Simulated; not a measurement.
# Calculated records

```
The 3-layer blue phosphorene (AB) between two gates
1.0
     3.25340    0.00000    0.00000
    -1.62670    2.81752    0.00000
     0.00000    0.00000   51.00298
P
6
Direct
  0.66667 0.33333 0.39311
  0.33333 0.66667 0.41750
  0.00000 0.00000 0.48262
  0.66667 0.33333 0.50700
  0.66667 0.33333 0.58246
  0.33333 0.66667 0.60689
# method: plane-wave DFT, PBE-D3(BJ), built-in PAW (and 1 further level or step)
# program: unnamed code
# settings of one run: cutoff 420 eV, 54×54×1 k-mesh, Fermi-Dirac occupations, smearing width 0.02585 eV, 3 layers, stack 3-layer blue phosphorene (AB), gates two, opposite, displacement field 0, distance from the layer to a gate 5 Å
# cost: 9 runs, 25 min in all on 4 threads of Arm Neoverse V1, shared host (the runs of this entry)
# notes: The program’s warnings: xc potential rough in thin density.
# gap with uncharged gates: 0.960 eV
# electrostatic distance between the gates: 9.56 Å
# geometric distance between the gates: 20.9 Å
# gap at 3.62 V/nm: 0.773 eV
```

```
The stack of 1T-SnS2 under 1T-NiTe2, upper layer turned by 180° between two gate
1.0
     3.67908    0.00000    0.00000
    -1.83954    3.18618    0.00000
     0.00000    0.00000   45.74327
S Sn Te Ni
2 1 2 1
Direct
  0.66667 0.33333 0.40990
  0.33333 0.66667 0.47383
  0.00000 0.00000 0.44131
  0.66667 0.33333 0.53170
  0.00000 0.00000 0.59010
  0.33333 0.66667 0.56081
# method: plane-wave DFT, LDA, built-in PAW (and 2 further levels or steps)
# program: unnamed code
# settings of one run: cutoff 420 eV, 24×24×1 k-mesh, Fermi-Dirac occupations, smearing width 0.02585 eV, 2 layers, stack of 1T-SnS2 under 1T-NiTe2, upper layer turned by 180°, gates two, opposite, displacement field 0, distance from the layer to a gate 6 Å
# cost: 9 runs, 18 min in all on 4 threads of Arm Neoverse V1, shared host (the runs of this entry)
# notes: The program’s warnings: xc potential rough in thin density. The main runs have no spin polarisation; a magnetic state could lie lower and would change these results. Spin-orbit coupling is left out, which matters for the bands of elements this heavy.
# gap with uncharged gates: none
# electrostatic distance between the gates: 9.63 Å
# geometric distance between the gates: 20.2 Å
# gap at 5.43 V/nm: none
```

[Logs are printed without paths, hosts, clocks, repeated set-up lines and the standing remarks that a program may print on its own settings, such as how far it seeks lower states.]

[Hosts, paths, dates, database ids (printed as entryN), source tags and the programs' standing remarks are cut or masked in the printed files.]

[Maps of the electrostatic potential energy from the program leave out the sawtooth potential of an applied field or a dipole correction, so their vacuum need not be flat; planar profiles and work functions include it.]
